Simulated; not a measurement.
# Simulated STM of Pt(111)-(2x1)-Pb surface alloy, part 3 of 3

Wanted: filled- and empty-state images of Pt(111)-(2x1)-Pb surface alloy.

Plane-wave DFT, PBE-D3(BJ), built-in PAW (the session's first sound run).

So far, work function, upper face (eV): step 2 (relaxation) 3.68; step 3 (images and spectra) 3.65.

### Step 4. The same run with other settings

Level of this step: plane-wave DFT, PBE-D3(BJ), built-in PAW; Tersoff-Hamann images.

A run with a changed input: it repeats the earlier run that gave the images with kpoints.mp_grid.grid from [12, 24, 1] to [3, 6, 1]; its output block differs too.

input.yaml

```yaml
crystal:
  lattice:
    - [5.5437171645, 0.0, 0.0]
    - [1.3859292911, 2.4004999479, 0.0]
    - [0.0, 0.0, 24.2496391657]
  atoms:
    - { symbol: Pt, position: [0.0, 0.0, 0.3505206796] }
    - { symbol: Pt, position: [0.5, 0.0, 0.3505206796] }
    - { symbol: Pt, position: [0.16666667, 0.33333333, 0.4438504417] }
    - { symbol: Pt, position: [0.66666667, 0.33333333, 0.4438504417] }
    - { symbol: Pt, position: [0.3367695282, 0.6631429365, 0.5413797471] }
    - { symbol: Pt, position: [0.828273586, 0.6725224286, 0.5359133026] }
    - { symbol: Pt, position: [-0.0346714634, 0.0364840366, 0.6276765044] }
    - { symbol: Pb, position: [0.4666997402, 0.0344612043, 0.6632928429] }
kpoints:
  mp_grid: { grid: [3, 6, 1] }
hamiltonian:
  xc: pbe
  dispersion: d3bj
scf:
  occupations: { method: fermi_dirac, width: 0.05 }
  convergence: { dr2_threshold: 1.0e-09 }
  n_extra_bands: 18
efield:
  axis: 3
  dipole_correction: true
  ramp_position: 0.97
  ramp_width: 0.06
output:
  band_densities: [{ e_range: [-0.4, 0] }, { e_range: [0, 0.4] }]
  write_potential: true
  write_density: true
  volumetric_format: npy
```

Command:

```bash
$ dft run input.yaml --threads 4 --pin off --max-ram 6144MiB --backend cpu --events-out ev --progress --plain --runs-dir out
```

Numbers of over 12 decimals in the logs are rounded to 6 here.

The program printed:

```text
[...]
Crystal: 8 atoms, lattice volume = 322.707 Å³
Basis set: ecut = 420 eV, 6341 PW (Γ)
Bands: 88, of which v1, the nominal top of the filled ones, is band 70 counted from 1 (69 counted from 0)
Symmetry: 1 space group operations
[...]
k-points: 10 of 18 (time reversal used)
[...]
SCF iter   1: F=—  HF=-99570.396006 eV  |F-HF|=—  |Δ(HF+E_count)|=         —  Δρ=8.04e-3  dr2=2.01e0  ethr=1.77e-3  p=0.107 e·Å  D=5.99e-2 V/Å  ΔV_dip=-1.45 eV  dr2_dipole=6.76e-1  V_vac-E_F(+/−)=3.84/5.29 eV  ⟨swp⟩=7.8  Hψ=3999  notcnv=0  defer=44
[...]
SCF iter  15: F=-99570.345217 eV  HF=-99570.345217 eV  |F-HF|=4.07e-10  |Δ(HF+E_count)|=  4.80e-10  Δρ=2.26e-7  dr2=3.16e-10  ethr=1.00e-12  p=0.143 e·Å  D=8.01e-2 V/Å  ΔV_dip=-1.94 eV  dr2_dipole=2.29e-11  V_vac-E_F(+/−)=3.71/5.65 eV  ⟨swp⟩=14.4  Hψ=3258  notcnv=0
SCF 1 converged in 15 iterations: F = -99570.345217 eV  dr2 = 3.16e-10
[...]
SCF converged after 15 iterations
Free energy (F): -99570.345217 eV
[...]
Internal energy: -99570.253790 eV  (E = F + TS)
E sigma→0 (E₀):  -99570.299503 eV
Entropy (-TS):   -0.091426 eV (-11.428 meV/atom)
Fermi energy:    5.880425 eV
Dipole field:    D = 0.080067 V/Å  (p = 0.142790 e·Å, saw-weighted, corrected)
Work function:   Φ+ = 3.7095 eV   Φ− = 5.6511 eV
[...]
--- Band table (eV; the first three rows and the last of 10) ---
  k-point 0: bands = [... 66 lower, 5.7114, 5.7608, 5.8655, 5.8773, 6.0416, 6.0710, 6.2080, 6.6469, ... 14 higher]
  k-point 1: bands = [... 66 lower, 4.8855, 5.0506, 5.4009, 5.7907, 5.9375, 6.1263, 6.2876, 7.6974, ... 14 higher]
  k-point 2: bands = [... 66 lower, 5.2544, 5.5108, 5.5502, 5.8795, 6.0782, 6.4392, 7.0215, 7.8237, ... 14 higher]
  k-point 9: bands = [... 66 lower, 5.0253, 5.2739, 5.4441, 5.4713, 5.5446, 5.5759, 5.6973, 6.0017, ... 14 higher]
--- Band densities, each state counted as filled ---
  window                                       electrons  max residual (eV)  cut levels
  e_range: [-0.4, 0]                            5.333333             4.3e-6           0
  e_range: [0, 0.4]                             3.333333             1.6e-5           0
```

Wall time 14 s (4 threads of Arm Neoverse V1, shared host); peak memory 0.98 GiB; 53 s of CPU time.

```
                                    quantity  this run  earlier run  difference
              work function, upper face (eV)     3.710        3.653       0.057
              work function, lower face (eV)     5.651        5.686      -0.035
               dipole along the normal (e·Å)    0.1428       0.1496     -0.0068
              decay constant at -0.4 V (Å⁻¹)     1.130        1.116       0.015
corrugation at -0.4 V, setpoint from 3 Å (Å)     1.456        1.067        0.39
              decay constant at +0.4 V (Å⁻¹)     1.021        1.043      -0.022
corrugation at +0.4 V, setpoint from 3 Å (Å)    0.7954        1.021       -0.23
```

What moves beyond 0.01 in its unit (for the dipole 0.5 % and 5e-5 e·Å, for corrugations under 0.1 Å a tenth of their size): corrugation at -0.4 V, setpoint from 3 Å (+0.389 Å), corrugation at +0.4 V, setpoint from 3 Å (-0.225 Å), dipole along the normal (-0.00676 e·Å), work function, upper face (+0.0568 eV) and work function, lower face (-0.0351 eV), among others.

The change shows in the results, which are not taken further.

### Step 5. A changed input

An input spoilt on purpose, to show how the run answers: it repeats the earlier run that gave the images with scf.mixing to algorithm: broyden, beta: 1.0, ndim: 1, preconditioner: none, and scf.max_iter set to 75; its output block differs too.

input.yaml, as its differences from that of step 4:

```diff
@@ -15,3 +15,3 @@
 kpoints:
-  mp_grid: { grid: [3, 6, 1] }
+  mp_grid: { grid: [12, 24, 1] }
 hamiltonian:
@@ -23,2 +23,4 @@
   n_extra_bands: 18
+  mixing: { algorithm: broyden, beta: 1.0, ndim: 1, preconditioner: none }
+  max_iter: 75
 efield:
```

The program printed:

```text
scf.n_extra_bands = 18 over 70 filled bands (N_el = 140.0): the run solves 88 bands
Engine: dft, aarch64-unknown-linux-gnu
Pseudopotentials: kind: paw
Pseudopotential: Pt, paw, valence charge 18, recommended cutoff 420 eV (normal), Pt.paw
Pseudopotential: Pb, paw, valence charge 14, recommended cutoff 420 eV (normal), Pb.paw
Functional definition: PBE
  parameter kappa = 0.804
  parameter beta = 0.066725
  exchange = pbe_x(kappa = kappa, mu = beta*pi^2/3)
  correlation = pbe_c(beta = beta)
Crystal: 8 atoms, lattice volume = 322.707 Å³
Basis set: ecut = 420 eV, 6341 PW (Γ)
Bands: 88, of which v1, the nominal top of the filled ones, is band 70 counted from 1 (69 counted from 0)
Symmetry: 1 space group operations
Space group: P1 (ITA 1), of the structure as read, at distance tolerance 6.9e-5 Å
k-points: 146 of 288 (time reversal used)
Non-local potential: Pt, projectors of the file, l = 0: 3, l = 1: 2, l = 2: 2, l = 3: 1
Non-local potential: Pb, projectors of the file, l = 0: 2, l = 1: 2, l = 2: 2, l = 3: 2
PAW form: soft (Blöchl's): semilocal exchange-correlation on the pseudo side does not see the compensation charge
PAW one-centre angular grid: Pt, 590 points (default); XC on 64 Gauss nodes
PAW one-centre angular grid: Pb, 590 points (default); XC on 64 Gauss nodes
Initial density: superposition of atomic densities (neutral atoms: chi_scale 0, normalization atom), corrected by the library's trained network
Initial wavefunctions: pseudopotential atomic-orbital guess
Functional: x = pbe(κ = 0.804, μ = 0.219515), c = pbe(β = 0.066725)
SCF iter   1: F=—  HF=-99570.153818 eV  |F-HF|=—  |Δ(HF+E_count)|=         —  Δρ=6.52e-3  dr2=1.09e0  ethr=1.77e-3  p=0.107 e·Å  D=5.99e-2 V/Å  ΔV_dip=-1.45 eV  dr2_dipole=3.27e-1  V_vac-E_F(+/−)=3.80/5.26 eV  ⟨swp⟩=7.9  Hψ=58653  notcnv=0  defer=691
efield: sawtooth ramp at fractional position 0.9700 (set: `efield.ramp_position`, or a place that a band, a saddle search or an elastic batch's reference lends), width 0.0600; the density the first Hamiltonian is built on has a dipole p = 0.107 e·Å; the dipole correction subtracts the counter field D = 5.99e-2 V/Å, which shifts the + side's vacuum level by -1.45 eV against the − side's; the planar-averaged density in the ramp window peaks in size at 1.5e-5 e/Å³
SCF iter   2: F=—  HF=-99677.820899 eV  |F-HF|=—  |Δ(HF+E_count)|=    1.08e2  Δρ=2.72e-1  dr2=6.47e3  ethr=7.76e-4  p=1.187 e·Å  D=6.65e-1 V/Å  ΔV_dip=-16.14 eV  dr2_dipole=4.41e3  V_vac-E_F(+/−)=-3.91/12.23 eV  ⟨swp⟩=8.9  Hψ=38650  notcnv=0  defer=1268  κ⁻¹=1.0e0(r=1)
SCF iter   3: F=—  HF=-99575.725773 eV  |F-HF|=—  |Δ(HF+E_count)|=    1.02e2  Δρ=6.33e-2  dr2=1.22e2  ethr=7.76e-4  p=-0.053 e·Å  D=-2.96e-2 V/Å  ΔV_dip=0.72 eV  dr2_dipole=2.61e0  V_vac-E_F(+/−)=7.88/7.17 eV  ⟨swp⟩=5.3  Hψ=35721  notcnv=0  defer=1226  κ⁻¹=1.0e0(r=1)
SCF iter   4: F=—  HF=-101956.246987 eV  |F-HF|=—  |Δ(HF+E_count)|=    2.38e3  Δρ=6.62e-1  dr2=6.40e4  ethr=7.76e-4  p=1.304 e·Å  D=7.31e-1 V/Å  ΔV_dip=-17.73 eV  dr2_dipole=2.52e4  V_vac-E_F(+/−)=-22.90/-5.22 eV  ⟨swp⟩=38.3  Hψ=360103  notcnv=11  defer=1693  κ⁻¹=1.0e0(r=1)
SCF iter   5: F=—  HF=-103366.772875 eV  |F-HF|=—  |Δ(HF+E_count)|=    1.41e3  Δρ=8.88e-1  dr2=1.17e5  ethr=7.76e-4  p=-8.250 e·Å  D=-4.63e0 V/Å  ΔV_dip=112.18 eV  dr2_dipole=1.06e5  V_vac-E_F(+/−)=89.71/-21.80 eV  ⟨swp⟩=45.9  Hψ=458387  notcnv=245  defer=1303  κ⁻¹=1.0e0(r=1)
SCF iter   6: F=—  HF=-213919.828598 eV  |F-HF|=—  |Δ(HF+E_count)|=    1.11e5  Δρ=1.98e0  dr2=1.90e5  ethr=7.76e-4  p=-27.578 e·Å  D=-1.55e1 V/Å  ΔV_dip=375.00 eV  dr2_dipole=1.23e3  V_vac-E_F(+/−)=2611.56/2257.66 eV  ⟨swp⟩=46.0  Hψ=829022  notcnv=9103  defer=2144  κ⁻¹=1.0e0(r=1)
```

Run time: 10 min. Hardware: 4 threads; peak memory 2.8 GiB.

Residual by cycle:

cycle, log10 residual and a bar:
```
        1        0.0 
        2        3.8 ######################
        3        2.1 ############
        4        4.8 ###########################
        5        5.1 #############################
        6        5.3 ##############################
```

The run was cut off at its time limit.

After 6 cycles the residual stands at 1.9e5.

The fault put into the input: mixing far too strong.

### Step 6. Outcome

| Property | Result |
| --- | --- |
| work function | 3.65 eV |
| filled states, sample bias -0.05 V, setpoint the mean density at 3 Å | corrugation 1.2 Å, highest over Pb |
| filled states, sample bias -0.05 V, setpoint the mean density at 4.5 Å | corrugation 0.87 Å, highest over Pb |
| filled states, sample bias -0.4 V, setpoint the mean density at 3 Å | corrugation 1.1 Å, highest over Pb |
| filled states, sample bias -0.4 V, setpoint the mean density at 4.5 Å | corrugation 0.69 Å, highest over Pb |
| filled states, sample bias -1.2 V, setpoint the mean density at 3 Å | corrugation 0.87 Å, highest over Pb |
| filled states, sample bias -1.2 V, setpoint the mean density at 4.5 Å | corrugation 0.58 Å, highest over Pb |
| empty states, sample bias +0.05 V, setpoint the mean density at 3 Å | corrugation 1.5 Å, highest over Pb |
| empty states, sample bias +0.05 V, setpoint the mean density at 4.5 Å | corrugation 0.91 Å, highest over Pb |
| empty states, sample bias +0.4 V, setpoint the mean density at 3 Å | corrugation 1.0 Å, highest over Pb |
| empty states, sample bias +0.4 V, setpoint the mean density at 4.5 Å | corrugation 0.64 Å, highest over Pb |
| empty states, sample bias +1.2 V, setpoint the mean density at 3 Å | corrugation 0.95 Å, highest over Pb |
| empty states, sample bias +1.2 V, setpoint the mean density at 4.5 Å | corrugation 0.50 Å, highest over Pb |

In words: The bright spots lie over Pb in the filled states and over Pb in the empty states, with corrugations from 0.50 to 1.5 Å. Between 3 and 5 Å the density falls as exp(−2κz) with κ from 0.97 to 1.16 Å⁻¹, so the current drops by a factor of 7.0 to 10 per ångström. Windows of 0.1 eV or less hold few states of the mesh, so their images are sensitive to sampling. The Tersoff-Hamann model takes an s-wave tip and leaves out forces between tip and sample. The in-plane cell was held at the value typed in, not relaxed. Spin-orbit coupling is left out, which matters for the bands of elements this heavy.

[Logs are printed without paths, hosts, clocks, repeated set-up lines and the standing remarks that a program may print on its own settings, such as how far it seeks lower states.]

[Hosts, paths, dates, database ids (printed as entryN), source tags and the programs' standing remarks are cut or masked in the printed files.]
